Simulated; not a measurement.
**1T-CaBr2 monolayer in a perpendicular field**

Wanted: the out-of-plane response of the 1T-CaBr2 monolayer. A positive field points along +c.

Calculated with an electronic-structure code; plane-wave DFT, PBE-D3(BJ), built-in PAW.

Most raw output is cut from this account.

## Step 1: The structure

The cell holds 3 atoms: 2 Br and 1 Ca. Its edges and angles: a = 4.270 Å, b = 4.270 Å, c = 37.024 Å, α = 90.0°, β = 90.0°, γ = 120.0°. Vacuum lies along c.

## Step 2: Relaxing the slab

The starting cell is a guess, so the in-plane lattice and the atoms are relaxed first, with the slab cut off from its images along the normal.

File input.yaml:

```yaml
crystal:
  lattice:
    - [4.27, 0.0, 0.0]
    - [-2.135, 3.6979284742, 0.0]
    - [0.0, 0.0, 37.0239250443]
  atoms:
    - { symbol: Br, position: [0.6666666667, 0.3333333333, 0.4591625545] }
    - { symbol: Ca, position: [0.0, 0.0, 0.5] }
    - { symbol: Br, position: [0.3333333333, 0.6666666667, 0.5408374455] }
  periodic: [true, true, false]
kpoints:
  mp_grid: { grid: [12, 12, 1] }
hamiltonian:
  xc: pbe
  dispersion: d3bj
scf:
  occupations: { method: fermi_dirac, width: 0.05 }
  convergence: { dr2_threshold: 1.0e-09 }
relax:
  f_tol: 0.004
  max_steps: 90
  cell: {}
output:
  write_potential: true
  write_density: true
  volumetric_format: npy
```

Started as:

```console
dft run input.yaml --threads 2 --pin off --max-ram 3072MiB --backend cpu --events-out ev --progress --plain --runs-dir out
```

Elapsed: 40 s, on 2 threads of Arm Neoverse V1, shared host; peak memory 0.69 GiB; 78 s of CPU time.

Step by step:

```csv
step,energy less that of the first step (eV),largest force component (eV/Å),volume (Å³)
1,0.0000,0.1680,584.61
2,-0.0070,0.1101,578.24
3,-0.0104,0.0158,577.07
4,-0.0113,0.0060,573.86
5,-0.0118,0.0080,569.35
6,-0.0119,0.0016,568.79
7*,-0.0117,0.0016,568.79
```

Relaxation steps marked * repeat the geometry before them on a plane-wave basis chosen anew for their cell, so energy and pressure can jump there.

The run keeps the 12 symmetry operations that it works with, so distortions that break them were not tested.

```csv
cell as run,before,after,change
a (Å),4.270,4.212,-1.4 %
b (Å),4.270,4.212,-1.4 %
```

The atoms that moved most (Å, along periodic axes as changes of fractional coordinates times the final cell, across vacuum about the mean position):

```csv
atom,dx,dy,dz,length
Br1,0.000,0.000,-0.069,0.069
Br3,0.000,0.000,0.069,0.069
```

Final coordinates:

```cif
data_structure
_symmetry_space_group_name_H-M 'P 1'
_symmetry_Int_Tables_number 1
_cell_length_a 4.2118
_cell_length_b 4.2118
_cell_length_c 37.0239
_cell_angle_alpha 90.000
_cell_angle_beta 90.000
_cell_angle_gamma 120.000
_cell_volume 568.79
loop_
_atom_site_label
_atom_site_type_symbol
_atom_site_fract_x
_atom_site_fract_y
_atom_site_fract_z
_atom_site_occupancy
Br1 Br 0.66667 0.33333 0.45730 1
Ca2 Ca 0.00000 0.00000 0.50000 1
Br3 Br 0.33333 0.66667 0.54270 1
```

This step gave:

```yaml
gap_on_the_k_mesh: 4.955 eV
```

The lattice constant a goes from 4.270 to 4.212 Å.

## Step 3: Atoms held, field 0, start network

A sawtooth potential applies the field, turning back in the middle of the vacuum. With the dipole correction the typed value is the field outside the slab. The induced dipole is small, so the SCF threshold is tight.

The cell differs from the one that the last finished run ended in (c 37.024 → 21.162 Å).

File input.yaml:

```yaml
crystal:
  lattice:
    - [4.2118061228, 0.0, 0.0]
    - [-2.1059030614, 3.6475310981, 0.0]
    - [0.0, 0.0, 21.1618362831]
  atoms:
    - { symbol: Br, position: [0.6666666667, 0.3333333333, 0.4252939055] }
    - { symbol: Ca, position: [0.0, 0.0, 0.5] }
    - { symbol: Br, position: [0.3333333333, 0.6666666667, 0.5747060945] }
kpoints:
  mp_grid: { grid: [12, 12, 1] }
  band_path:
    path: [[0, 0, 0], [0.5, 0, 0], [0.33333333, 0.33333333, 0], [0, 0, 0]]
    npoints: 16
hamiltonian:
  xc: pbe
  dispersion: d3bj
scf:
  occupations: { method: fermi_dirac, width: 0.02585 }
  convergence: { dr2_threshold: 1.0e-10 }
efield:
  axis: 3
  dipole_correction: true
  ramp_position: 0.97
  ramp_width: 0.06
  amplitude: 0
output:
  dos: { projected: true, e_range: [-6, 5] }
  write_potential: true
  write_density: true
  volumetric_format: npy
  elf: true
```

Run time: 12 s. Hardware: 2 threads; peak memory 0.48 GiB.

This step gave:

```
dipole along the normal            : -2.54e-7 e·Å
gap along the path                 : 4.955 eV
smallest direct gap along the path : 5.331 eV
ionisation energy, upper face      : 7.583 eV
electron affinity, upper face      : 2.628 eV
gap, the smaller of path and mesh  : 4.955 eV
```

Running mean over a fixed 2.8 Å (it still follows the layers) of the planar mean; the ramp of the sawtooth is left out. The electron's electrostatic potential energy less the Fermi level by z:

```csv
z (Å),electron's electrostatic potential energy less the Fermi level (eV)
3.0,5.10
3.5,5.10
4.0,5.10
4.5,5.10
5.0,5.10
5.5,5.10
6.0,5.08
6.5,4.97
7.0,4.46
7.5,2.79
8.0,0.642
8.5,-0.953
9.0,-2.69
9.5,-4.64
10.0,-5.31
10.5,-5.04
11.0,-5.21
11.5,-5.06
12.0,-3.36
12.5,-1.44
13.0,0.0533
13.5,2.08
14.0,4.05
14.5,4.89
15.0,5.06
15.5,5.09
16.0,5.10
16.5,5.10
17.0,5.10
17.5,5.10
18.0,5.10
```

The density of states has structure finer than the step of the table below, so its rows give means over 0.2 eV, whole bins alone (the curve runs from -6 to 3.32 eV). Peaks (eV: height): -4.07: 11.0, -3.90: 20.3, -3.19: 31.9, -2.97: 11.5, -2.61: 13.2, -2.55: 17.8, 3.04: 6.19.

Density of states against energy, zero at the Fermi level of the run, which the smearing sets inside the gap; means over each step:

```csv
energy (eV),density of states (states/eV a cell)
-4.6,0
-4.4,1.98
-4.2,5.36
-4.0,6.97
-3.8,4.35
-3.6,2.19
-3.4,4.13
-3.2,14.7
-3.0,8.88
-2.8,5.79
-2.6,7.48
-2.4,0.0947
-2.2,0
-2.0,0
-1.8,0
-1.6,0
-1.4,0
-1.2,0
-1.0,0
-0.8,0
-0.6,0
-0.4,0
-0.2,0
0.0,0
0.2,0
0.4,0
0.6,0
0.8,0
1.0,0
1.2,0
1.4,0
1.6,0
1.8,0
2.0,0
2.2,0
2.4,0.0976
2.6,1.95
2.8,2.37
3.0,3.90
3.2,1.82
```

Projected DOS per atom over height of the atomic layer and energy from the Fermi level. Layers: Br Ca Br from below.

Values in states/eV, 22 rows by 3 columns, each cell a mean:
```
0.05 0.16 0.05
0.02 0.03 0.02
0.00 0.00 0.00
0.00 0.00 0.00
0.00 0.00 0.00
0.00 0.00 0.00
0.00 0.00 0.00
0.00 0.00 0.00
0.00 0.00 0.00
0.00 0.00 0.00
0.00 0.00 0.00
0.00 0.00 0.00
0.00 0.00 0.00
0.70 0.00 0.70
3.18 0.02 3.18
5.01 0.05 5.01
1.47 0.03 1.47
2.69 0.44 2.69
0.40 0.12 0.40
0.00 0.00 0.00
0.00 0.00 0.00
0.00 0.00 0.00
```
Columns: height of the atomic layer (Å) from 9 to 12.2; rows upwards: energy from the Fermi level (eV) from -5.96 to 3.31.

The electronic bands at the labelled points (eV, zero at the Fermi level of the run, which the smearing sets inside the gap):

```csv
point,band 9,band 10,band 11,band 12,band 13,band 14,band 15,band 16
Γ,-3.18,-2.68,-2.48,-2.48,2.87,3.27,3.27,3.63
halfway,-3.26,-3.18,-2.75,-2.58,2.80,3.80,3.81,3.97
M,-3.12,-3.05,-3.05,-3.02,2.48,4.22,4.35,4.85
halfway,-3.42,-3.20,-3.04,-3.00,2.88,4.04,4.05,4.71
K,-3.89,-3.27,-3.03,-3.03,3.58,3.71,3.71,4.80
halfway,-3.32,-3.26,-2.88,-2.61,3.11,3.32,4.14,4.20
Γ,-3.18,-2.68,-2.48,-2.48,2.87,3.27,3.27,3.63
```

Valence density in the ca plane at fractional y = 0.000, with atoms of Ca within 0.2 Å of it. It is the smooth field of the valence electrons, not physical close to the nuclei.

Ten steps, logarithmic in the rise over the least value, from '0' (0.0 e/Å³) to '9' (6.5 e/Å³), each cell a mean:
```
00000000000000000000025899731000000000000000
00000000000000000000113677421100000000000000
00000000000000000011112233221110000000000000
00000000000000000012222111222221000000000000
00000000000000000123332111223321000000000000
00000000000000000123332111233321000000000000
00000000000000000122322111223321000000000000
00000000000000000012222222222211000000000000
00000000000000000001112455321100000000000000
00000000000000000000024788631000000000000000
00000000000000000000026999741000000000000000
```
Columns run along c (16.0 Å, from fractional 0.08 to 0.84 of the cell), rows up along a (4.2 Å). Atoms in or near the plane, at fractional coordinates: Ca at (0.50, 0.00).

Electrostatic potential energy in the ca plane at fractional y = 0.000, with atoms of Ca within 0.2 Å of it. With pseudopotentials it is smooth inside the atoms' cores, unlike the true potential.

Values in eV, 6 rows by 16 columns, each cell a mean:
```
  3   3   3   3   3   3   2  -2 -21 -20  -2   2   3   3   3   3
  3   3   3   3   3   3   2   0  -6  -6   0   2   3   3   3   3
  3   3   3   3   3   3   1  -1   0   0  -1   2   3   3   3   3
  3   3   3   3   3   3   2  -1  -1  -1  -1   2   3   3   3   3
  3   3   3   3   3   3   2  -1 -11 -10  -1   2   3   3   3   3
  3   3   3   3   3   3   2  -3 -22 -22  -3   2   3   3   3   3
```
Columns run along c (16.0 Å, from fractional 0.08 to 0.84 of the cell; values clipped at the 3rd and 97th percentile), rows up along a (4.2 Å). Atoms in or near the plane, at fractional coordinates: Ca at (0.50, 0.00).

ELF in the ca plane at fractional y = 0.000, with atoms of Ca within 0.2 Å of it. It is the smooth field of the valence electrons, not physical close to the nuclei.

Ten even steps from '0' (0.00) to '9' (0.85), each cell a mean:
```
00000000000000000000017999930000000000000000
00000000000000000001003899510110000000000000
00000000000000000234420132014542100000000000
00000000000000012467874100268875310000000000
00000000000000013678986301588887421000000000
00000000000000024688987301589987521000000000
00000000000000013578885201478886420000000000
00000000000000001356652000136664210000000000
00000000000000000112211476201221000000000000
00000000000000000000005999820000000000000000
00000000000000000000018999940000000000000000
```
Columns run along c (16.0 Å, from fractional 0.08 to 0.84 of the cell), rows up along a (4.2 Å). Atoms in or near the plane, at fractional coordinates: Ca at (0.50, 0.00).

The gap is 4.95 eV, with the valence edge 7.58 eV and the conduction edge 2.63 eV under the upper vacuum level.

## Step 4: Single point, field 0.1 V/Å

Changes to input.yaml since step 3:

```diff
@@ -23,7 +23,6 @@
   dipole_correction: true
-  ramp_position: 0.97
-  ramp_width: 0.06
-  amplitude: 0
+  ramp_position: 0.948
+  ramp_width: 0.104
+  amplitude: 0.1
 output:
-  dos: { projected: true, e_range: [-6, 5] }
   write_potential: true
@@ -31,2 +30 @@
   volumetric_format: npy
-  elf: true
```

Elapsed: 12 s, on 2 threads; peak memory 0.46 GiB.

The dipole is 0.0363 e·Å, and the gap 4.953 eV.

## Step 5: Single point, field -0.1 V/Å

Changes to input.yaml since step 4:

```diff
@@ -25,3 +25,3 @@
   ramp_width: 0.104
-  amplitude: 0.1
+  amplitude: -0.1
 output:
```

It took 12 s on 2 threads; peak memory 0.46 GiB.

The dipole is -0.0363 e·Å, and the gap 4.953 eV.

## Step 6: Response, atoms held

This step: plane-wave DFT, PBE-D3(BJ), built-in PAW; response to a field along the normal, atoms held.

The dipoles give the slope, and the difference of two potentials shows where the field is screened.

This step gave:

```
equivalent conductor thickness p/(ε₀AE) : 4.282 Å
distance between the outer atoms        : 3.162 Å
```

The dipole of the cell by applied field:

```csv
applied field (V/Å),dipole of the cell (e·Å)
-0.1000,-0.0363
0.0000,-2.5e-7
0.1000,0.0363
```

Local field over the applied field, running mean. From the potentials at -0.1 and 0.1 V/Å; running mean over 2.5 Å. Local field over applied field against z:

```csv
z (Å),local field over applied field
4.5,0.999
5.0,0.998
5.5,0.993
6.0,0.979
6.5,0.938
7.0,0.849
7.5,0.709
8.0,0.550
8.5,0.400
9.0,0.294
9.5,0.251
10.0,0.252
10.5,0.255
11.0,0.254
11.5,0.249
12.0,0.273
12.5,0.359
13.0,0.499
13.5,0.658
14.0,0.808
14.5,0.916
15.0,0.970
15.5,0.990
16.0,0.997
16.5,0.999
17.0,1.000
```

Electrons, planar mean, per unit field. Induced electron density against z:

z (Å), induced electron density (e/Å³ per V/Å) and a bar from the least value:
```
      4.5    0.00000 ###############
      5.0    0.00001 ###############
      5.5    0.00003 ###############
      6.0    0.00009 ###############
      6.5    0.00029 ################
      7.0    0.00084 ###################
      7.5    0.00206 ########################
      8.0    0.00336 ##############################
      8.5    0.00206 ########################
      9.0    0.00053 #################
      9.5   -0.00048 #############
     10.0   -0.00135 #########
     10.5   -0.00021 ##############
     11.0    0.00106 ####################
     11.5    0.00099 ###################
     12.0   -0.00027 ##############
     12.5   -0.00138 #########
     13.0   -0.00329 
     13.5   -0.00258 ###
     14.0   -0.00115 ##########
     14.5   -0.00041 #############
     15.0   -0.00013 ##############
     15.5   -0.00004 ###############
     16.0   -0.00001 ###############
     16.5    0.00000 ###############
     17.0    0.00000 ###############
```

The smaller of the gaps on the path and on the k-mesh, counted as 0 under 0.03 eV; in a wide-gap layer a fall can come from a state in the tilted vacuum. The gap stays at 4.95 eV for applied field from -0.1 to 0.1 V/Å.

By hand: between -0.1 and 0.1 V/Å the dipole changes by 0.07270 e·Å, a slope of 0.3635 e·Å²/V. A perfect conductor of thickness t has p = ε₀AEt, so t = 180.95 × 0.3635 / 15.363 = 4.28 Å (e/ε₀ = 180.95 V·Å, A in Å²).

The induced dipole is that of a conductor 4.28 Å thick.

## Step 7: Summary of results

* gap without field: 4.95 eV
* ionisation energy, upper face: 7.58 eV
* electron affinity, upper face: 2.63 eV
* equivalent conductor thickness, atoms held: 4.28 Å

In words: The induced dipole equals that of a perfect conductor 4.28 Å thick, while the outer atoms lie 3.16 Å apart; an out-of-plane ε follows only once a thickness t is chosen, by 1 − 1/ε = 4.28 Å / t. The gap stays within 0.01 eV of 4.95 eV over the fields run, up to 0.1 V/Å in size. Semilocal functionals give gaps that are too small, and excitons are not included. Spin-orbit coupling is left out.

[Logs are printed without paths, hosts, clocks, repeated set-up lines and the standing remarks that a program may print on its own settings, such as how far it seeks lower states.]

[Hosts, paths, dates, database ids (printed as entryN), source tags and the programs' standing remarks are cut or masked in the printed files.]

[Maps of the electrostatic potential energy from the program leave out the sawtooth potential of an applied field or a dipole correction, so their vacuum need not be flat; planar profiles and work functions include it.]
